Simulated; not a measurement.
# 3-layer 1T-CaBr2 (AA) in a perpendicular field, part 2 of 2

What dipole does a perpendicular field induce in the 3-layer 1T-CaBr2 (AA), and does the gap follow? A positive field points along +c.

Plane-wave DFT, PBE-D3(BJ), built-in PAW (set soft_1); PAW set soft_1.

So far. Step 2 (Relaxation): The lattice constant a goes from 4.270 to 4.213 Å.

## Step 3: Atoms held, field 0

A sawtooth potential applies the field, turning back in the middle of the vacuum. With the dipole correction the typed value is the field outside the slab. The induced dipole is small, so the SCF threshold is tight.

The cell differs from the one that the last finished run ended in (c 61.972 → 33.670 Å).

input.yaml

```yaml
crystal:
  lattice:
    - [4.212665002, 0.0, 0.0]
    - [-2.106332501, 3.6482749094, 0.0]
    - [0.0, 0.0, 33.6698026589]
  atoms:
    - { symbol: Br, position: [0.6666666667, 0.3333333333, 0.267301834] }
    - { symbol: Ca, position: [0.0, 0.0, 0.3142053743] }
    - { symbol: Br, position: [0.3333333333, 0.6666666667, 0.3608900166] }
    - { symbol: Br, position: [0.6666666667, 0.3333333333, 0.4533770076] }
    - { symbol: Ca, position: [0.0, 0.0, 0.5] }
    - { symbol: Br, position: [0.3333333333, 0.6666666667, 0.5466229924] }
    - { symbol: Br, position: [0.6666666667, 0.3333333333, 0.6391099834] }
    - { symbol: Ca, position: [0.0, 0.0, 0.6857946257] }
    - { symbol: Br, position: [0.3333333333, 0.6666666667, 0.732698166] }
kpoints:
  mp_grid: { grid: [12, 12, 1] }
  band_path:
    path: [[0, 0, 0], [0.5, 0, 0], [0.33333333, 0.33333333, 0], [0, 0, 0]]
    npoints: 16
hamiltonian:
  xc: pbe
  dispersion: d3bj
  pseudopotentials: { kind: paw, paw: { folder: soft_1 } }
scf:
  occupations: { method: fermi_dirac, width: 0.02585 }
  convergence: { dr2_threshold: 1.0e-10 }
efield:
  axis: 3
  dipole_correction: true
  ramp_position: 0.97
  ramp_width: 0.06
  amplitude: 0
output:
  dos: { projected: true, e_range: [-6, 5] }
  write_potential: true
  write_density: true
  volumetric_format: npy
  elf: true
```

Started as:

```bash
$ dft run input.yaml --threads 4 --pin off --max-ram 8192MiB --backend cpu --events-out ev --progress --plain --runs-dir out
```

Numbers of over 12 decimals in the logs are rounded to 6 here.

Log:

```text
[...]
Crystal: 9 atoms, lattice volume = 517.470 Å³
Basis set: ecut = 420 eV, 10007 PW (Γ)
Bands: 45, of which v1, the nominal top of the filled ones, is band 36 counted from 1 (35 counted from 0)
Symmetry: 6 space group operations
k-points: 19 of 144 (time reversal used)
[...]
SCF iter   1: F=—  HF=-22170.566844 eV  |F-HF|=—  |Δ(HF+E_count)|=         —  Δρ=1.44e-2  dr2=1.91e0  ethr=2.68e-3  p=0.000 e·Å  D=1.32e-13 V/Å  ΔV_dip=-0.00 eV  dr2_dipole=1.29e-11  V_vac-E_F(+/−)=6.06/6.06 eV  ⟨swp⟩=1.3  Hψ=6818  notcnv=0
efield: sawtooth ramp at fractional position 0.9700 (set: `efield.ramp_position`, or a place that a band, a saddle search or an elastic batch's reference lends), width 0.0600; the density the first Hamiltonian is built on has a dipole p = 0.000 e·Å; the dipole correction subtracts the counter field D = 1.32e-13 V/Å, which shifts the + side's vacuum level by -0.00 eV against the − side's; the planar-averaged density in the ramp window peaks in size at 2.1e-7 e/Å³
[...]
SCF iter   2: F=—  HF=-22170.187064 eV  |F-HF|=—  |Δ(HF+E_count)|=   3.80e-1  Δρ=6.95e-3  dr2=3.52e-1  ethr=2.65e-3  p=-0.000 e·Å  D=-7.90e-7 V/Å  ΔV_dip=0.00 eV  dr2_dipole=6.34e-11  V_vac-E_F(+/−)=5.47/5.47 eV  ⟨swp⟩=2.1  Hψ=1310  notcnv=0
[...]
SCF iter  10: F=-22170.248339 eV  HF=-22170.248339 eV  |F-HF|=1.56e-10  |Δ(HF+E_count)|=  8.19e-10  Δρ=9.62e-8  dr2=3.97e-11  ethr=1.00e-12  p=0.000 e·Å  D=2.87e-8 V/Å  ΔV_dip=-0.00 eV  dr2_dipole=1.90e-14  V_vac-E_F(+/−)=5.02/5.02 eV  ⟨swp⟩=12.6  Hψ=3699  notcnv=0
SCF 1 converged in 10 iterations: F = -22170.248339 eV  dr2 = 3.97e-11
[...]
NSCF: frozen V_eff on 49 k-points
efield: sawtooth ramp at fractional position 0.9700 (kept from the solve that this one continues, or follows in the run), width 0.0600; the density the first Hamiltonian is built on has a dipole p = 0.000 e·Å; the dipole correction subtracts the counter field D = 2.87e-8 V/Å, which shifts the + side's vacuum level by -0.00 eV against the − side's; the planar-averaged density in the ramp window peaks in size at 2.6e-7 e/Å³
[...]
SCF converged after 10 iterations
Free energy (F): -22170.248339 eV
[...]
Internal energy: -22170.248339 eV  (E = F + TS)
E sigma→0 (E₀):  -22170.248339 eV
Fermi energy:    0.345506 eV
Dipole field:    D = -0.000000 V/Å  (p = -0.000000 e·Å, saw-weighted, corrected)
Work function:   Φ+ = 5.0249 eV   Φ− = 5.0249 eV
Levels:          The Fermi level and band energies are counted from a zero that moves with the ramp; work functions are not
[...]
--- Band table (eV; the first three rows and the last of 19) ---
  k-point 0: bands = [... 32 lower, -2.2318, -2.1952, -2.1952, -1.9729, 2.9552, 3.2121, 3.4244, 3.4911, ... 5 higher]
  k-point 1: bands = [... 32 lower, -2.2693, -2.2279, -2.2191, -1.9661, 3.1608, 3.3366, 3.4145, 3.4755, ... 5 higher]
  k-point 2: bands = [... 32 lower, -2.3684, -2.3177, -2.1943, -2.0204, 3.1714, 3.2332, 3.2920, 3.7729, ... 5 higher]
  k-point 18: bands = [... 32 lower, -2.7409, -2.7409, -2.5904, -2.5904, 3.6969, 3.8222, 3.9338, 3.9636, ... 5 higher]
```

Elapsed: 20 s, on 4 threads of Intel Xeon Platinum 8488C (Sapphire Rapids), shared host; peak memory 1.4 GiB.

In the SCF lines HF is the Harris–Foulkes energy and dr2 the Hartree energy of the density residual, in eV; the loop may stop once dr2 is under the threshold and the program's other checks hold. Hψ counts applications of the Hamiltonian.

Numbers from this step:

| Property | Result |
| --- | --- |
| dipole along the normal | -2.48e-7 e·Å |
| gap along the path | 4.603 eV |
| smallest direct gap along the path | 4.928 eV |
| ionisation energy, upper face | 7.336 eV |
| electron affinity, upper face | 2.733 eV |
| gap, the smaller of path and mesh | 4.603 eV |

Running mean over a fixed 2.7 Å (it still follows the layers) of the planar mean; the ramp of the sawtooth is left out. The electron's electrostatic potential energy less the Fermi level by z:

```csv
z (Å),electron's electrostatic potential energy less the Fermi level (eV)
4,5.02
5,5.02
6,5.00
7,4.48
8,0.941
9,-2.45
10,-5.17
11,-5.10
12,-3.16
13,0.100
14,1.13
15,-1.54
16,-5.10
17,-4.95
18,-4.20
19,-0.595
20,1.39
21,-0.797
22,-4.47
23,-4.88
24,-4.94
25,-1.24
26,2.32
27,4.84
28,5.02
29,5.02
30,5.02
```

The density of states has structure finer than the step of the table below, so its rows give means over 0.25 eV, whole bins alone (the curve runs from -6 to 2.88 eV). Peaks (eV: height): -4.240: 31.8, -4.070: 37.8, -3.350: 51.2, -3.300: 44.7, -3.160: 35.7, -3.050: 36.1, -2.940: 37.7.

Table of density of states by energy, zero at the Fermi level of the run, which the smearing sets inside the gap; means over each step:

energy (eV), density of states (states/eV a cell) and a bar:
```
    -5.00        0.0 
    -4.75        0.4 
    -4.50        9.9 #########
    -4.25       18.2 #################
    -4.00       11.7 ###########
    -3.75        9.7 #########
    -3.50       18.3 ##################
    -3.25       31.3 ##############################
    -3.00       24.6 ########################
    -2.75       16.2 ################
    -2.50        4.8 #####
    -2.25        0.9 #
    -2.00        0.0 
    -1.75        0.0 
    -1.50        0.0 
    -1.25        0.0 
    -1.00        0.0 
    -0.75        0.0 
    -0.50        0.0 
    -0.25        0.0 
     0.00        0.0 
     0.25        0.0 
     0.50        0.0 
     0.75        0.0 
     1.00        0.0 
     1.25        0.0 
     1.50        0.0 
     1.75        0.0 
     2.00        0.0 
     2.25        0.4 
     2.50        5.1 #####
     2.75        8.0 ########
```

Projected DOS per atom over height of the atomic layer and energy from the Fermi level. Layers: Br Ca Br Br Ca Br Br Ca Br from below.

Values in states/eV, 22 rows by 9 columns, each cell a mean:
```
0.03 0.07 0.02 0.03 0.10 0.03 0.02 0.07 0.03
0.00 0.01 0.00 0.00 0.01 0.00 0.00 0.01 0.00
0.00 0.00 0.00 0.00 0.00 0.00 0.00 0.00 0.00
0.00 0.00 0.00 0.00 0.00 0.00 0.00 0.00 0.00
0.00 0.00 0.00 0.00 0.00 0.00 0.00 0.00 0.00
0.00 0.00 0.00 0.00 0.00 0.00 0.00 0.00 0.00
0.00 0.00 0.00 0.00 0.00 0.00 0.00 0.00 0.00
0.00 0.00 0.00 0.00 0.00 0.00 0.00 0.00 0.00
0.00 0.00 0.00 0.00 0.00 0.00 0.00 0.00 0.00
0.00 0.00 0.00 0.00 0.00 0.00 0.00 0.00 0.00
0.00 0.00 0.00 0.00 0.00 0.00 0.00 0.00 0.00
0.00 0.00 0.00 0.00 0.00 0.00 0.00 0.00 0.00
0.03 0.00 0.05 0.10 0.00 0.10 0.05 0.00 0.03
1.28 0.01 1.47 1.39 0.01 1.39 1.47 0.01 1.28
3.67 0.03 3.65 3.56 0.03 3.56 3.65 0.03 3.67
4.38 0.05 3.75 3.87 0.06 3.87 3.75 0.05 4.38
1.97 0.06 1.36 1.77 0.08 1.77 1.36 0.06 1.97
2.27 0.38 2.92 2.33 0.29 2.33 2.92 0.38 2.27
0.53 0.19 0.92 1.11 0.26 1.11 0.92 0.19 0.53
0.00 0.00 0.00 0.00 0.00 0.00 0.00 0.00 0.00
0.00 0.00 0.00 0.00 0.00 0.00 0.00 0.00 0.00
0.00 0.00 0.00 0.00 0.00 0.00 0.00 0.00 0.00
```
Columns: height of the atomic layer (Å) from 9 to 24.7 (not evenly spaced); rows upwards: energy from the Fermi level (eV) from -5.96 to 2.86.

The electronic bands at the labelled points (eV, zero at the Fermi level of the run, which the smearing sets inside the gap):

```csv
point,band 33,band 34,band 35,band 36,band 37,band 38,band 39,band 40
Γ,-2.58,-2.54,-2.54,-2.32,2.61,2.87,3.08,3.15
halfway,-2.79,-2.73,-2.61,-2.49,2.63,2.71,2.78,3.64
M,-3.09,-3.07,-2.95,-2.82,2.29,2.38,2.46,4.08
halfway,-3.07,-3.06,-2.94,-2.88,2.72,2.78,2.84,3.87
K,-3.09,-3.09,-2.94,-2.94,3.35,3.48,3.59,3.62
halfway,-2.94,-2.70,-2.63,-2.58,3.00,3.01,3.02,3.17
Γ,-2.58,-2.54,-2.54,-2.32,2.61,2.87,3.08,3.15
```

Valence density in the ca plane at fractional y = 0.000, with atoms of Ca within 0.2 Å of it. It is the smooth field of the valence electrons, not physical close to the nuclei.

Ten steps, logarithmic in the rise over the least value, from '0' (0.0 e/Å³) to '9' (6.4 e/Å³), each cell a mean:
```
00000000000000000000025899731000000000258997
00000000000000000000113677521100000001136775
00000000000000000011112233221110000111122332
00000000000000000012222111222221001122221111
00000000000000000123332111223321101233321112
00000000000000000123332111233321101233321112
00000000000000000122332111223321001123321112
00000000000000000012222222222211000112222222
00000000000000000001112455321110000011124553
00000000000000000000014788631000000000147886
00000000000000000000026899741000000000258998
```
Columns run along c (16.0 Å, from fractional 0.05 to 0.53 of the cell), rows up along a (4.2 Å). Atoms in or near the plane, at fractional coordinates: Ca at (0.31, 0.00), Ca at (0.50, 0.00).

Electrostatic potential energy in the ca plane at fractional y = 0.000, with atoms of Ca within 0.2 Å of it. With pseudopotentials it is smooth inside the atoms' cores, unlike the true potential.

Ten even steps from '0' (-45 eV) to '9' (5 eV), each cell a mean:
```
99999999999999999999985000278999999999851002
99999999999999999999987423688999999999874225
99999999999999999999998777889999999999987778
99999999999999999999999888999999999999998889
99999999999999999999999999999999999999999999
99999999999999999999999999999999999999999999
99999999999999999999999999999999999999999999
99999999999999999999998888899999999999988888
99999999999999999999988655789999999999886557
99999999999999999999986200478999999999862003
99999999999999999999984000168999999999850001
```
Columns run along c (16.0 Å, from fractional 0.05 to 0.53 of the cell; values clipped at the 3rd and 97th percentile), rows up along a (4.2 Å). Atoms in or near the plane, at fractional coordinates: Ca at (0.31, 0.00), Ca at (0.50, 0.00).

ELF in the ca plane at fractional y = 0.000, with atoms of Ca within 0.2 Å of it. It is the smooth field of the valence electrons, not physical close to the nuclei.

Ten even steps from '0' (0.00) to '9' (0.85), each cell a mean:
```
00000000000000000000017999940000000000069999
00000000000000000001003899610110000011027996
00000000000000000234420132113541000244211321
00000000000000012467874100267873001578741002
00000000000000013678987301588885102689873114
00000000000000014688987311589985102789873115
00000000000000013578886201478874002688862013
00000000000000001356752000136652001467520000
00000000000000000112211476201221000122114763
00000000000000000000005999820000000000059998
00000000000000000000017999940000000000179999
```
Columns run along c (16.0 Å, from fractional 0.05 to 0.53 of the cell), rows up along a (4.2 Å). Atoms in or near the plane, at fractional coordinates: Ca at (0.31, 0.00), Ca at (0.50, 0.00).

The gap is 4.60 eV, with the valence edge 7.34 eV and the conduction edge 2.73 eV under the upper vacuum level.

## Step 4: Atoms held, field 0.1 V/Å

input.yaml: that of step 3 with these lines changed.

```diff
@@ -30,7 +30,6 @@
   dipole_correction: true
-  ramp_position: 0.97
-  ramp_width: 0.06
-  amplitude: 0
+  ramp_position: 0.9673
+  ramp_width: 0.0653
+  amplitude: 0.1
 output:
-  dos: { projected: true, e_range: [-6, 5] }
   write_potential: true
@@ -38,2 +37 @@
   volumetric_format: npy
-  elf: true
```

Log:

```text
[...]
Crystal: 9 atoms, lattice volume = 517.470 Å³
Basis set: ecut = 420 eV, 10007 PW (Γ)
Bands: 45, of which v1, the nominal top of the filled ones, is band 36 counted from 1 (35 counted from 0)
Symmetry: 6 space group operations
k-points: 19 of 144 (time reversal used)
[...]
k-point 0: bands = [... 32 lower, -2.2509, -2.0159, -2.0159, -1.9237, 2.8658, 3.2158, 3.3109, 3.3109, ... 5 higher]
  k-point 1: bands = [... 32 lower, -2.2425, -2.1583, -2.0525, -1.9062, 3.0557, 3.2501, 3.3645, 3.3860, ... 5 higher]
  k-point 2: bands = [... 32 lower, -2.3849, -2.1857, -2.1500, -1.9401, 3.0189, 3.2241, 3.4506, 3.5877, ... 5 higher]
  k-point 18: bands = [... 32 lower, -2.7606, -2.7069, -2.5092, -2.4727, 3.5825, 3.7617, 3.7653, 3.8084, ... 5 higher]
[key lines of the parts left out:]
SCF converged after 10 iterations
Free energy (F): -22170.253699 eV
Fermi energy:    0.310502 eV
Dipole field:    D = 0.037481 V/Å  (p = 0.107184 e·Å, saw-weighted, corrected)
```

It took 19 s on 4 threads; peak memory 1.2 GiB; 76 s of CPU time.

The dipole is 0.107 e·Å, and the gap 4.408 eV.

## Step 5: Atoms held, field -0.1 V/Å

input.yaml: that of step 4 with these lines changed.

```diff
@@ -32,3 +32,3 @@
   ramp_width: 0.0653
-  amplitude: 0.1
+  amplitude: -0.1
 output:
```

Log:

```text
[...]
Crystal: 9 atoms, lattice volume = 517.470 Å³
Basis set: ecut = 420 eV, 10007 PW (Γ)
Bands: 45, of which v1, the nominal top of the filled ones, is band 36 counted from 1 (35 counted from 0)
Symmetry: 6 space group operations
k-points: 19 of 144 (time reversal used)
[...]
k-point 0: bands = [... 32 lower, -2.2511, -2.0161, -2.0161, -1.9240, 2.8656, 3.2156, 3.3107, 3.3107, ... 5 higher]
  k-point 1: bands = [... 32 lower, -2.2427, -2.1585, -2.0527, -1.9064, 3.0555, 3.2499, 3.3643, 3.3858, ... 5 higher]
  k-point 2: bands = [... 32 lower, -2.3851, -2.1859, -2.1502, -1.9404, 3.0187, 3.2239, 3.4504, 3.5875, ... 5 higher]
  k-point 18: bands = [... 32 lower, -2.7609, -2.7071, -2.5094, -2.4729, 3.5823, 3.7615, 3.7651, 3.8082, ... 5 higher]
[key lines of the parts left out:]
SCF converged after 10 iterations
Free energy (F): -22170.253699 eV
Fermi energy:    0.310292 eV
Dipole field:    D = -0.037481 V/Å  (p = -0.107184 e·Å, saw-weighted, corrected)
```

Wall time 19 s (4 threads); peak memory 1.2 GiB; 76 s of CPU time.

The dipole is -0.107 e·Å, and the gap 4.408 eV.

## Step 6: Single point, field 0.2 V/Å

input.yaml: that of step 5 with these lines changed.

```diff
@@ -32,3 +32,3 @@
   ramp_width: 0.0653
-  amplitude: -0.1
+  amplitude: 0.2
 output:
```

Log:

```text
[...]
Crystal: 9 atoms, lattice volume = 517.470 Å³
Basis set: ecut = 420 eV, 10007 PW (Γ)
Bands: 45, of which v1, the nominal top of the filled ones, is band 36 counted from 1 (35 counted from 0)
Symmetry: 6 space group operations
k-points: 19 of 144 (time reversal used)
[...]
k-point 0: bands = [... 32 lower, -2.2456, -1.8032, -1.8032, -1.8004, 2.6807, 3.1027, 3.1027, 3.1999, ... 5 higher]
  k-point 1: bands = [... 32 lower, -2.2391, -1.9552, -1.8401, -1.7665, 2.8576, 3.0568, 3.1778, 3.3214, ... 5 higher]
  k-point 2: bands = [... 32 lower, -2.3322, -2.1397, -1.9377, -1.7764, 2.8134, 3.2191, 3.3793, 3.4290, ... 5 higher]
  k-point 18: bands = [... 32 lower, -2.6565, -2.5668, -2.3551, -2.2643, 3.3897, 3.5526, 3.5570, 3.8040, ... 5 higher]
[key lines of the parts left out:]
SCF converged after 11 iterations
Free energy (F): -22170.269777 eV
Fermi energy:    0.286507 eV
Dipole field:    D = 0.074970 V/Å  (p = 0.214393 e·Å, saw-weighted, corrected)
```

Elapsed: 20 s, on 4 threads; peak memory 1.2 GiB.

The dipole is 0.214 e·Å, and the gap 4.064 eV.

## Step 7: Single point, field 0.3 V/Å

input.yaml: that of step 6 with these lines changed.

```diff
@@ -30,5 +30,5 @@
   dipole_correction: true
-  ramp_position: 0.9673
-  ramp_width: 0.0653
-  amplitude: 0.2
+  ramp_position: 0.9652
+  ramp_width: 0.0696
+  amplitude: 0.3
 output:
```

Log:

```text
[...]
Crystal: 9 atoms, lattice volume = 517.470 Å³
Basis set: ecut = 420 eV, 10007 PW (Γ)
Bands: 45, of which v1, the nominal top of the filled ones, is band 36 counted from 1 (35 counted from 0)
Symmetry: 6 space group operations
k-points: 19 of 144 (time reversal used)
[...]
k-point 0: bands = [... 32 lower, -2.2305, -1.6383, -1.5869, -1.5869, 2.4580, 2.8934, 2.8934, 3.1271, ... 5 higher]
  k-point 1: bands = [... 32 lower, -2.2151, -1.7438, -1.6235, -1.5915, 2.6281, 2.8447, 2.9684, 3.1813, ... 5 higher]
  k-point 2: bands = [... 32 lower, -2.2356, -2.0080, -1.7199, -1.5877, 2.6029, 3.1366, 3.1699, 3.2241, ... 5 higher]
  k-point 18: bands = [... 32 lower, -2.5989, -2.3581, -2.1848, -2.0373, 3.1852, 3.3426, 3.3480, 3.8005, ... 5 higher]
[key lines of the parts left out:]
SCF converged after 11 iterations
Free energy (F): -22170.296579 eV
Fermi energy:    0.276714 eV
Dipole field:    D = 0.112477 V/Å  (p = 0.321651 e·Å, saw-weighted, corrected)
```

The job ended after 20 s (4 threads; peak memory 1.2 GiB).

The dipole is 0.322 e·Å, and the gap 3.676 eV.

## Step 8: Response, atoms held

This step: plane-wave DFT, PBE-D3(BJ), built-in PAW (set soft_1); response to a field along the normal, atoms held; PAW set soft_1.

The dipoles give the slope, and the difference of two potentials shows where the field is screened.

This step gave:

```yaml
equivalent_conductor_thickness_p_eps_0ae: 12.62 Å
distance_between_the_outer_atoms: 15.67 Å
```

Dipole of the cell against applied field:

```
applied field (V/Å)  dipole of the cell (e·Å)
             -0.100                    -0.107
              0.000                         0
              0.100                     0.107
              0.200                     0.214
              0.300                     0.322
```

Local field over the applied field, running mean. From the potentials at -0.1 and 0.1 V/Å; running mean over 2.8 Å. Table of local field over applied field by z:

| z (Å) | local field over applied field |
| --- | --- |
| 5 | 0.997 |
| 6 | 0.973 |
| 7 | 0.831 |
| 8 | 0.552 |
| 9 | 0.318 |
| 10 | 0.249 |
| 11 | 0.250 |
| 12 | 0.298 |
| 13 | 0.421 |
| 14 | 0.449 |
| 15 | 0.348 |
| 16 | 0.258 |
| 17 | 0.247 |
| 18 | 0.275 |
| 19 | 0.392 |
| 20 | 0.454 |
| 21 | 0.382 |
| 22 | 0.270 |
| 23 | 0.246 |
| 24 | 0.257 |
| 25 | 0.379 |
| 26 | 0.648 |
| 27 | 0.899 |
| 28 | 0.987 |
| 29 | 0.999 |

The induced electron density oscillates, so the rows of the table below give means over windows of 3.09 Å about each position, cut where the curve ends. Its maxima inside the range that stand out by 2 % of the span (Å: e/Å³ per V/Å): 8.0: 0.00340, 11.2: 0.00134, 14.4: 0.00290, 17.5: 0.00132, 20.6: 0.00289, 23.7: 0.00138. Its minima: 10.0: -0.00138, 13.0: -0.00289, 16.1: -0.00132, 19.2: -0.00290, 22.4: -0.00134, 25.7: -0.00340.

Electrons, planar mean, per unit field. Table of induced electron density by z; means over each step:

| z (Å) | induced electron density (e/Å³ per V/Å) |
| --- | --- |
| 5.61 | 1.7e-4 |
| 8.70 | 0.00105 |
| 11.79 | -5.3e-4 |
| 14.88 | 5.5e-4 |
| 17.97 | -5.0e-4 |
| 21.06 | 5.2e-4 |
| 24.15 | -5.0e-4 |
| 27.24 | -7.7e-4 |

The smaller of the gaps on the path and on the k-mesh, counted as 0 under 0.03 eV; in a wide-gap layer a fall can come from a state in the tilted vacuum. Table of gap by applied field:

| applied field (V/Å) | gap (eV) |
| --- | --- |
| -0.100 | 4.41 |
| 0.000 | 4.60 |
| 0.100 | 4.41 |
| 0.200 | 4.06 |
| 0.300 | 3.68 |

By hand: between -0.1 and 0.1 V/Å the dipole changes by 0.2144 e·Å, a slope of 1.072 e·Å²/V. A perfect conductor of thickness t has p = ε₀AEt, so t = 180.95 × 1.072 / 15.369 = 12.62 Å (e/ε₀ = 180.95 V·Å, A in Å²).

The induced dipole is that of a conductor 12.62 Å thick.

## Step 9: Results

| Quantity | Value |
| --- | --- |
| gap without field | 4.60 eV |
| ionisation energy, upper face | 7.34 eV |
| electron affinity, upper face | 2.73 eV |
| equivalent conductor thickness, atoms held | 12.6 Å |

The induced dipole equals that of a perfect conductor 12.62 Å thick, while the outer atoms lie 15.67 Å apart; an out-of-plane ε follows only once a thickness t is chosen, by 1 − 1/ε = 12.62 Å / t. The gap goes from 4.60 eV to 3.68 eV at 0.3 V/Å. In a field the lowest empty level of a wide-gap layer can be a state in the vacuum, whose place depends on the cell. With the field reversed the gap is 4.41 eV at -0.1 V/Å. Semilocal functionals give gaps that are too small, and excitons are not included. Spin-orbit coupling is left out.

[Logs are printed without paths, hosts, clocks, repeated set-up lines and the standing remarks that a program may print on its own settings, such as how far it seeks lower states.]

[Hosts, paths, dates, database ids (printed as entryN), source tags and the programs' standing remarks are cut or masked in the printed files.]

[Maps of the electrostatic potential energy from the program leave out the sawtooth potential of an applied field or a dipole correction, so their vacuum need not be flat; planar profiles and work functions include it.]
